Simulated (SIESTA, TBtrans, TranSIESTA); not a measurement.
## Transport through Pb(111) with the stacking steps - + - + -

Aim: how much does the transmission of Pb(111) with the stacking steps - + - + - hang on the level of theory, and what does each level cost? The current runs along the third cell vector; the first and last atoms are layers of the leads.

Calculated with SIESTA 5.4.2, TranSIESTA 5.4.2 and TBtrans 5.4.2; PBE, numerical atomic orbitals (DZP), PseudoDojo norm-conserving files converted to PSML; other levels are named step by step, in the first sound run; inputs show where later runs differ.

### 1. The structure

The cell holds 18 atoms: 18 Pb. Its edges and angles: a = 3.557 Å, b = 3.557 Å, c = 52.273 Å, α = 90.0°, β = 90.0°, γ = 60.0°. Regions: left electrode layer, 3 atoms (3 Pb); scattering region, 12 atoms (12 Pb); right electrode layer, 3 atoms (3 Pb). The structure's axis is c.

Coordinates:

```
Pb
1.0
     3.55675    0.00000    0.00000
     1.77837    3.08023    0.00000
     0.00000    0.00000   52.27329
Pb
18
Direct
  0.00000 0.00000 0.02778
  0.33333 0.33333 0.08333
  0.66667 0.66667 0.13889
  0.00000 0.00000 0.19444
  0.33333 0.33333 0.25000
  0.66667 0.66667 0.30556
  0.33333 0.33333 0.36111
  0.66667 0.66667 0.41667
  0.33333 0.33333 0.47222
  0.66667 0.66667 0.52778
  0.33333 0.33333 0.58333
  0.66667 0.66667 0.63889
  0.00000 0.00000 0.69444
  0.33333 0.33333 0.75000
  0.66667 0.66667 0.80556
  0.00000 0.00000 0.86111
  0.33333 0.33333 0.91667
  0.66667 0.66667 0.97222
```

### 2. Bulk run of the lead

The half-infinite leads enter through self-energies, which come from the Hamiltonian of one bulk principal layer. This run also gives the lead's Fermi level, to which the junction is matched.

File ELEC.fdf:

```
SystemLabel ELEC
NumberOfAtoms 3
NumberOfSpecies 1
%block ChemicalSpeciesLabel
  1 82 Pb
%endblock ChemicalSpeciesLabel
LatticeConstant 1.0 Ang
%block LatticeVectors
  3.556747 0.000000 0.000000
  1.778374 3.080233 0.000000
  0.000000 0.000000 8.712216
%endblock LatticeVectors
AtomicCoordinatesFormat Ang
%block AtomicCoordinatesAndAtomicSpecies
  0.000000 0.000000 1.452036 1
  1.778374 1.026744 4.356108 1
  3.556747 2.053489 7.260180 1
%endblock AtomicCoordinatesAndAtomicSpecies
XC.Functional GGA
XC.Authors PBE
PAO.BasisSize DZP
PAO.EnergyShift 0.01 Ry
PAO.SplitNorm 0.15
Mesh.Cutoff 250 Ry
ElectronicTemperature 300 K
Spin non-polarized
MaxSCFIterations 200
SCF.MustConverge true
SCF.DM.Tolerance 0.0001
SCF.H.Tolerance 0.001 eV
SCF.Mixer.Method Pulay
SCF.Mixer.Weight 0.05
SCF.Mixer.History 10
WriteMullikenPop 1
%block kgrid.MonkhorstPack
  8 0 0 0.0
  0 8 0 0.0
  0 0 12 0.0
%endblock kgrid.MonkhorstPack
Diag.ParallelOverK true
TS.HS.Save true
```

The run is started by

```console
$ OMP_NUM_THREADS=1 mpirun -n 2 siesta ELEC.fdf > dzp.lead.out
```

The log of the run:

```text
[set-up: chosen lines alone; mixer, timer, moment and ruler lines and repeats of a warning are left out throughout]
                           *  WELCOME TO SIESTA  *
reinit: Reading from file ELEC.fdf
reinit: System Label: ELEC
Semicore shell(s) with 10 electrons included in the valence for Pb
%block PAO.Basis                 # Define Basis set
# WARNING: This information might be incomplete!
Pb                    4                    # Species label, number of l-shells
 n=6   0   2                         # n, l, Nzeta
   5.458      3.944
   1.000      1.000
 n=6   1   2                         # n, l, Nzeta
   7.641      5.652
   1.000      1.000
 n=5   2   1                         # n, l, Nzeta
   3.677
   1.000
 n=6   2   1                         # n, l, Nzeta
   7.641
   1.000
%endblock PAO.Basis
siesta: System type = bulk
initatomlists: Number of atoms, orbitals, and projectors:      3    54    54
redata: Spin configuration                          = none
redata: Mesh Cutoff                                 =   250.0000 Ry
redata: Max. number of SCF Iter                     =      200
Total number of electrons:    42.000000
siesta: k-grid: Number of k-points = 424
Attempting to read DM from file... Failed...
InitMesh: MESH = 30 x 30 x 90 = 81000
InitMesh: Mesh cutoff (required, used) =   250.000   262.167 Ry
[...]
iscf     Eharris(eV)        E_KS(eV)     FreeEng(eV)     dDmax    Ef(eV) dHmax(eV)
   scf:    1    -5745.546641    -5742.723402    -5742.726874  0.570394 -2.937749  2.752576
   scf:    2    -5742.855246    -5742.789695    -5742.793188  0.013260 -2.954344  2.556273
   scf:    3    -5743.478143    -5743.188283    -5743.192685  0.144476 -3.173469  0.051900
   scf:    4    -5743.185290    -5743.187067    -5743.191554  0.008978 -3.191943  0.142008
   scf:    5    -5743.189409    -5743.188369    -5743.192788  0.006444 -3.184946  0.016920
   scf:    6    -5743.188417    -5743.188395    -5743.192805  0.000768 -3.184091  0.002171
   scf:    7    -5743.188398    -5743.188397    -5743.192805  0.000075 -3.184047  0.000715
SCF Convergence by DM+H criterion
max |DM_out - DM_in|         :     0.0000753685
max |H_out - H_in|      (eV) :     0.0007150433
SCF cycle converged after 7 iterations
[...]
siesta: E_KS(eV) =            -5743.1884
[...]
Max    0.000001    constrained
[...]
siesta: Final energy (eV):
siesta:  Band Struct. =    -711.691123
siesta:       Kinetic =    2800.461457
siesta:       Hartree =    1054.896108
siesta:         Edftu =       0.000000
siesta:       Eso     =       0.000000
siesta:    Ext. field =       0.000000
siesta:         Exch. =   -1524.682755
siesta:         Corr. =    -104.254644
siesta:     Bulk bias =       0.000000
siesta:   Exch.-corr. =   -1628.937399
siesta:  Ion-electron =   -4697.634928
siesta:       Ion-ion =   -3271.973634
siesta:       Ekinion =       0.000000
siesta: D3 dispersion =       0.000000
siesta:         Total =   -5743.188397
siesta:         Fermi =      -3.184047
[...]
WARNING: BASIS_ENTHALPY and BASIS_HARRIS_ENTHALPY files are deprecated. They will be removed in future releases.
[...]
Mulliken Atomic Populations:
Atom #   charge [q] valence [e]  Species
     1    -0.000000   14.000000  Pb
     2     0.000000   14.000000  Pb
     3     0.000000   14.000000  Pb
--------------------
 Total    -0.000000
[...]
Job completed
Job completed
```

It took 10 s on 2 MPI ranks of Intel Xeon Platinum 8375C at 2.90GHz (Ice Lake), shared host; peak memory 0.39 GiB.

This step gave:

- free energy: -5743.1928 eV
- Fermi energy: -3.184 eV
- orbitals: 54
- largest coupling past the next principal layer: 0 eV

SIESTA lists orbital radii in bohr. The longest on the lead's atoms, 7.64 bohr, is 4.04 Å, so two such orbitals overlap up to 8.09 Å; the nearest atoms of layers two apart are 11.80 Å apart. The projectors of the pseudopotentials let the Hamiltonian reach a little farther than the overlap.

A principal layer may touch only the next one. The stored Hamiltonian has no element past the next layer.

### 3. Self-consistent junction, 0 V, case PBE, DZP

This step: PBE, numerical atomic orbitals (DZP), PseudoDojo norm-conserving files converted to PSML; open system by non-equilibrium Green functions (TranSIESTA 5.4.2).

The scattering region is made self-consistent with the leads attached; the density comes from a contour in the complex plane, and the charge is free to flow in or out.

File DEV.fdf:

```
SystemLabel DEV
NumberOfAtoms 18
NumberOfSpecies 1
%block ChemicalSpeciesLabel
  1 82 Pb
%endblock ChemicalSpeciesLabel
LatticeConstant 1.0 Ang
%block LatticeVectors
  3.556747 0.000000 0.000000
  1.778374 3.080233 0.000000
  0.000000 0.000000 52.273293
%endblock LatticeVectors
AtomicCoordinatesFormat Ang
%block AtomicCoordinatesAndAtomicSpecies
  0.000000 0.000000 1.452036 1
  1.778374 1.026744 4.356108 1
  3.556747 2.053489 7.260180 1
  0.000000 0.000000 10.164251 1
  1.778374 1.026744 13.068323 1
  3.556747 2.053489 15.972395 1
  1.778374 1.026744 18.876467 1
  3.556747 2.053489 21.780539 1
  1.778374 1.026744 24.684611 1
  3.556747 2.053489 27.588683 1
  1.778374 1.026744 30.492754 1
  3.556747 2.053489 33.396826 1
  0.000000 0.000000 36.300898 1
  1.778374 1.026744 39.204970 1
  3.556747 2.053489 42.109042 1
  0.000000 0.000000 45.013114 1
  1.778374 1.026744 47.917186 1
  3.556747 2.053489 50.821257 1
%endblock AtomicCoordinatesAndAtomicSpecies
XC.Functional GGA
XC.Authors PBE
PAO.BasisSize DZP
PAO.EnergyShift 0.01 Ry
PAO.SplitNorm 0.15
Mesh.Cutoff 250 Ry
ElectronicTemperature 300 K
Spin non-polarized
MaxSCFIterations 200
SCF.MustConverge true
SCF.DM.Tolerance 0.002
SCF.H.Tolerance 0.03 eV
TS.SCF.DM.Tolerance 0.0001
TS.SCF.H.Tolerance 2.205e-04 Ry
SCF.Mixer.Method Pulay
SCF.Mixer.Weight 0.05
SCF.Mixer.History 10
WriteMullikenPop 1
%block kgrid.MonkhorstPack
  8 0 0 0.0
  0 8 0 0.0
  0 0 2 0.0
%endblock kgrid.MonkhorstPack
%block TS.Elecs
  Left
  Right
%endblock TS.Elecs
%block TS.Elec.Left
  HS ELEC.TSHS
  chemical-potential Left
  semi-inf-direction -A3
  electrode-position 1
  bulk true
  Eta 0.0001 eV
  Out-of-core true
  tbt.Out-of-core false
%endblock TS.Elec.Left
%block TS.Elec.Right
  HS ELEC.TSHS
  chemical-potential Right
  semi-inf-direction +A3
  electrode-position end -1
  bulk true
  Eta 0.0001 eV
  Out-of-core true
  tbt.Out-of-core false
%endblock TS.Elec.Right
%block TS.ChemPots
  Left
  Right
%endblock TS.ChemPots
%block TS.ChemPot.Left
  mu V/2
  contour.eq
    begin
      C-Left
      T-Left
    end
%endblock TS.ChemPot.Left
%block TS.Contour.C-Left
  part circle
  from -40.0 eV + V/2 to -10 kT + V/2
  points 25
  method g-legendre
%endblock TS.Contour.C-Left
%block TS.Contour.T-Left
  part tail
  from prev to inf
  points 10
  method g-fermi
%endblock TS.Contour.T-Left
%block TS.ChemPot.Right
  mu -V/2
  contour.eq
    begin
      C-Right
      T-Right
    end
%endblock TS.ChemPot.Right
%block TS.Contour.C-Right
  part circle
  from -40.0 eV - V/2 to -10 kT - V/2
  points 25
  method g-legendre
%endblock TS.Contour.C-Right
%block TS.Contour.T-Right
  part tail
  from prev to inf
  points 10
  method g-fermi
%endblock TS.Contour.T-Right
TS.Elecs.Neglect.Principal true
TS.Contours.Eq.Pole 2.5 eV
%block TS.Contours.nEq
  neq
%endblock TS.Contours.nEq
%block TS.Contour.nEq.neq
  part line
  from -|V|/2 - 5 kT to |V|/2 + 5 kT
  delta 0.02 eV
  method mid-rule
%endblock TS.Contour.nEq.neq
Diag.ParallelOverK true
SaveElectrostaticPotential true
DM.UseSaveDM true
SolutionMethod transiesta
TS.Voltage 0 eV
TS.SCF.dQ.Converge false
TS.Contours.nEq.Eta 0.005 eV
```

The run is started by

```console
$ OMP_NUM_THREADS=1 mpirun -n 2 siesta DEV.fdf > dzp.scf0.out
```

The log of the run:

```text
[set-up: chosen lines alone; mixer, timer, moment and ruler lines and repeats of a warning are left out throughout]
                           *  WELCOME TO SIESTA  *
reinit: Reading from file DEV.fdf
reinit: System Label: DEV
Semicore shell(s) with 10 electrons included in the valence for Pb
# WARNING: This information might be incomplete!
siesta: System type = bulk
initatomlists: Number of atoms, orbitals, and projectors:     18   324   324
redata: Spin configuration                          = none
redata: Mesh Cutoff                                 =   250.0000 Ry
redata: Max. number of SCF Iter                     =      200
Total number of electrons:   252.000000
siesta: k-grid: Number of k-points = 77
Electrode: Left has very few k-points in the semi-infinite direction, at least 20 is recommended.
ts: Voltage                                         =    0.0000 Volts
ts: Electronic temperature                          =  300.000000 K
ts: Solution method                                 =    BTD
ts:           >> Electrodes <<
ts: >> Left
ts:   Semi-infinite direction for electrode         = negative wrt. E3
ts:   Chemical shift                                =    0.000000 eV
ts:   Electronic temperature                        =  300.000000 K
ts:   Bulk H, S in electrode region                 =    T
ts: >> Right
ts:   Semi-infinite direction for electrode         = positive wrt. E3
ts:   Chemical shift                                =    0.000000 eV
ts:   Electronic temperature                        =  300.000000 K
ts:   Bulk H, S in electrode region                 =    T
ts:            >> Residual contour <<
ts:    Number of poles                              =   16
ts:          >> Equilibrium contour <<
 Left principal cell is perfect!
 Right principal cell is perfect!
Attempting to read DM, EDM from TSDE file... Failed...
Attempting to read DM from file... Failed...
transiesta: Initialization run using siesta
InitMesh: MESH = 30 x 30 x 500 = 450000
InitMesh: Mesh cutoff (required, used) =   250.000   252.861 Ry
[...]
iscf     Eharris(eV)        E_KS(eV)     FreeEng(eV)     dDmax    Ef(eV) dHmax(eV)
   scf:    1   -34470.335266   -34455.284381   -34455.310250  0.574750 -2.946695 15.486283
   scf:    2   -34204.504736   -34377.595144   -34377.621297  0.092739 -2.586109163.728948
   scf:    3   -34473.978464   -34455.009956   -34455.038152  0.058644 -2.934244 25.357093
   scf:    4   -34457.327879   -34456.545060   -34456.572241  0.013344 -2.971326 10.957861
   scf:    5   -34460.298600   -34458.832254   -34458.857578  0.136602 -3.591695  1.425496
   scf:    6   -34458.865761   -34458.849709   -34458.875025  0.001560 -3.587033  1.174499
   scf:    7   -34458.914868   -34458.897060   -34458.922546  0.007382 -3.608890  1.250562
   scf:    8   -34458.907774   -34458.910576   -34458.936124  0.003913 -3.615944  0.647208
   scf:    9   -34458.911959   -34458.912039   -34458.937487  0.001436 -3.623330  0.110785
   scf:   10   -34458.909734   -34458.911861   -34458.937291  0.002262 -3.620111  0.429241
   scf:   11   -34458.912496   -34458.912230   -34458.937633  0.000261 -3.620306  0.269277
   scf:   12   -34458.912094   -34458.912577   -34458.937922  0.000805 -3.625061  0.261928
   scf:   13   -34458.912733   -34458.912781   -34458.938157  0.000309 -3.624114  0.027192
SCF Convergence by DM+H criterion
max |DM_out - DM_in|         :     0.0003089216
max |H_out - H_in|      (eV) :     0.0271920366
SCF cycle converged after 13 iterations
[...]
*  WELCOME TO TRANSIESTA  *
[...]
transiesta: Charge distribution, target =    252.00000
Total charge                  [Q]  :    252.00000
Device                        [D]  :    167.44804
Left                          [E1] :    41.44682
Left                 / device [C1] :     0.55221
Right                         [E2] :    41.44748
Right                / device [C2] :     0.55202
Other                         [O]  :      0.55343
Excess charge                [dQ]  : -1.25056E-12
ts-q:         D        E1        C1        E2        C2         dQ
ts-q:   167.670    41.447     0.664    41.447     0.635  0.417E+00
[...]
iscf     Eharris(eV)        E_KS(eV)     FreeEng(eV)     dDmax    Ef(eV) dHmax(eV)
ts-scf:    1   -37730.166995   -37727.701450   -37727.701450  0.062050 -3.624114  4.804440
ts-q:   175.795    41.447   -20.593    41.447    -0.117 -0.135E+02
ts-scf:    2   -23259.010190   -32001.086428   -32001.086428 12.589702 -3.624114679.836898
ts-q:   167.922    41.447    -0.804    41.447    -2.023 -0.346E+01
ts-scf:    3   -37355.593610   -37528.208117   -37528.208117 12.477324 -3.624114151.170451
ts-q:   167.792    41.447    -0.993    41.447    -1.564 -0.332E+01
ts-scf:    4   -37580.279717   -37560.669301   -37560.669301  0.219429 -3.624114139.573680
ts-q:   167.814    41.447    -2.539    41.447     0.505 -0.277E+01
ts-scf:    5   -37208.061671   -37488.796636   -37488.796636  0.647734 -3.624114126.332688
[... further lines left out ...]
ts-q:   167.467    41.447     0.579    41.447     0.552  0.450E-01
ts-scf:   14   -37725.668915   -37725.280963   -37725.280963  0.028212 -3.624114  2.179408
ts-q:   167.461    41.447     0.572    41.447     0.553  0.328E-01
ts-scf:   15   -37725.139993   -37725.218492   -37725.218492  0.005415 -3.624114  1.476435
ts-q:   167.455    41.447     0.564    41.447     0.552  0.194E-01
ts-scf:   16   -37725.017148   -37725.124597   -37725.124597  0.004769 -3.624114  0.851806
ts-q:   167.452    41.447     0.559    41.447     0.552  0.116E-01
ts-scf:   17   -37725.001980   -37725.066307   -37725.066307  0.002793 -3.624114  0.468865
ts-q:   167.451    41.447     0.559    41.447     0.552  0.102E-01
ts-scf:   18   -37725.035290   -37725.051199   -37725.051199  0.000799 -3.624114  0.389901
ts-q:   167.452    41.447     0.556    41.447     0.553  0.813E-02
ts-scf:   19   -37724.990310   -37725.021310   -37725.021310  0.001436 -3.624114  0.278545
ts-q:   167.449    41.447     0.555    41.447     0.553  0.443E-02
ts-scf:   20   -37724.976153   -37724.999765   -37724.999765  0.001672 -3.624114  0.087688
ts-q:   167.448    41.447     0.553    41.447     0.553  0.191E-02
ts-scf:   21   -37724.954940   -37724.977985   -37724.977985  0.000694 -3.624114  0.078147
ts-q:   167.448    41.447     0.553    41.447     0.553  0.253E-02
ts-scf:   22   -37724.992357   -37724.985050   -37724.985050  0.000142 -3.624114  0.052128
ts-q:   167.449    41.447     0.554    41.447     0.553  0.361E-02
ts-scf:   23   -37725.006268   -37724.995446   -37724.995446  0.000384 -3.624114  0.001237
ts-q:   167.449    41.447     0.554    41.447     0.553  0.333E-02
ts-scf:   24   -37724.989366   -37724.992464   -37724.992464  0.000081 -3.624114  0.010863
ts-q:   167.449    41.447     0.554    41.447     0.553  0.356E-02
ts-scf:   25   -37724.999172   -37724.995770   -37724.995770  0.000071 -3.624114  0.000970
SCF Convergence by DM+H criterion
max |DM_out - DM_in|         :     0.0000712076
max |H_out - H_in|      (eV) :     0.0009697287
     Q(TS) - Q(dev)          :     0.0035640585
SCF cycle converged after 25 iterations
[...]
siesta: E_KS(eV) =           -34458.9418
[...]
Max    0.049251    constrained
[...]
Max    0.049251    constrained
[...]
transiesta: Charge distribution, target =    252.00000
Total charge                  [Q]  :    252.00356
Device                        [D]  :    167.44862
Left                          [E1] :    41.44682
Left                 / device [C1] :     0.55407
Right                         [E2] :    41.44748
Right                / device [C2] :     0.55314
Other                         [O]  :      0.55343
Excess charge                [dQ]  :  3.56406E-03
[...]
siesta: Final energy (eV):
siesta:  Band Struct. =   -4375.737540
siesta:       Kinetic =   16803.522646
siesta:       Hartree =    6223.911718
siesta:         Edftu =       0.000000
siesta:       Eso     =       0.000000
siesta:    Ext. field =       0.000000
siesta:         Exch. =   -9148.205127
siesta:         Corr. =    -625.545396
siesta:     Bulk bias =       0.000000
siesta:   Exch.-corr. =   -9773.750523
siesta:  Ion-electron =  -28081.089228
siesta:       Ion-ion =  -19631.536379
siesta:       Ekinion =       0.000000
siesta: D3 dispersion =       0.000000
siesta:         Total =  -34458.941766
ts:         E-dN  =       0.000000
ts:     Band Stru =   -2920.221887
ts:       Kinetic =   11206.374990
ts:      Ion-elec =  -25749.995577
ts:         Total =  -37724.995770
siesta:         Fermi =      -3.624114
siesta: Atomic forces (eV/Ang):
siesta:      1   -0.000001   -0.000000   -0.004274
siesta:      2   -0.000001    0.000000    0.003365
siesta:      3   -0.000001   -0.000001   -0.007000
siesta:      4    0.000001    0.000000    0.025400
siesta:      5   -0.000001    0.000000   -0.045317
siesta:      6   -0.000003   -0.000002   -0.047211
siesta:      7    0.000001    0.000001    0.047026
siesta:      8   -0.000002   -0.000001   -0.018301
siesta:      9    0.000002    0.000001    0.016774
siesta:     10   -0.000001   -0.000001   -0.046282
siesta:     11    0.000003    0.000002    0.049251
siesta:     12    0.000001    0.000000    0.045635
siesta:     13   -0.000001   -0.000001   -0.025677
siesta:     14    0.000000    0.000001   -0.005116
siesta:     15    0.000000   -0.000001    0.000630
siesta:     16    0.000002    0.000001    0.014360
siesta:     17   -0.000004   -0.000002   -0.018330
siesta:     18    0.000003    0.000001    0.014756
siesta: ----------------------------------------
siesta:    Tot   -0.000000   -0.000000   -0.000309
[...]
WARNING: BASIS_ENTHALPY and BASIS_HARRIS_ENTHALPY files are deprecated. They will be removed in future releases.
[...]
Mulliken Atomic Populations:
Atom #   charge [q] valence [e]  Species
     1     0.000354   13.999646  Pb
     2    -0.000118   14.000118  Pb
     3    -0.000804   14.000804  Pb
     4     0.000028   13.999972  Pb
     5     0.002554   13.997446  Pb
     6    -0.001480   14.001480  Pb
     7    -0.001350   14.001350  Pb
     8    -0.000522   14.000522  Pb
     9    -0.000580   14.000580  Pb
    10    -0.001403   14.001403  Pb
    11    -0.001401   14.001401  Pb
    12     0.002456   13.997544  Pb
    13    -0.000225   14.000225  Pb
    14     0.000098   13.999902  Pb
    15    -0.000404   14.000404  Pb
    16    -0.000104   14.000104  Pb
    17    -0.000310   14.000310  Pb
    18    -0.000354   14.000354  Pb
--------------------
 Total    -0.003564
[...]
Job completed
Job completed
```

Run time: 3.4 min. Hardware: 2 MPI ranks; peak memory 0.69 GiB.

This step gave:

```
orbitals                         : 324
excess charge of the open region : 0.00356 e
```

The open region is not held to a fixed charge; it ends 0.0036 electron over neutrality, which is small.

(Continued in part 2 of 5.)

[Logs are printed without paths, hosts, clocks, repeated set-up lines and the standing remarks that a program may print on its own settings, such as how far it seeks lower states.]

[Hosts, paths, dates, database ids (printed as entryN), source tags and the programs' standing remarks are cut or masked in the printed files.]

[The hand estimate by Mott's formula is printed only where it lies within 25 % of the full integral.]
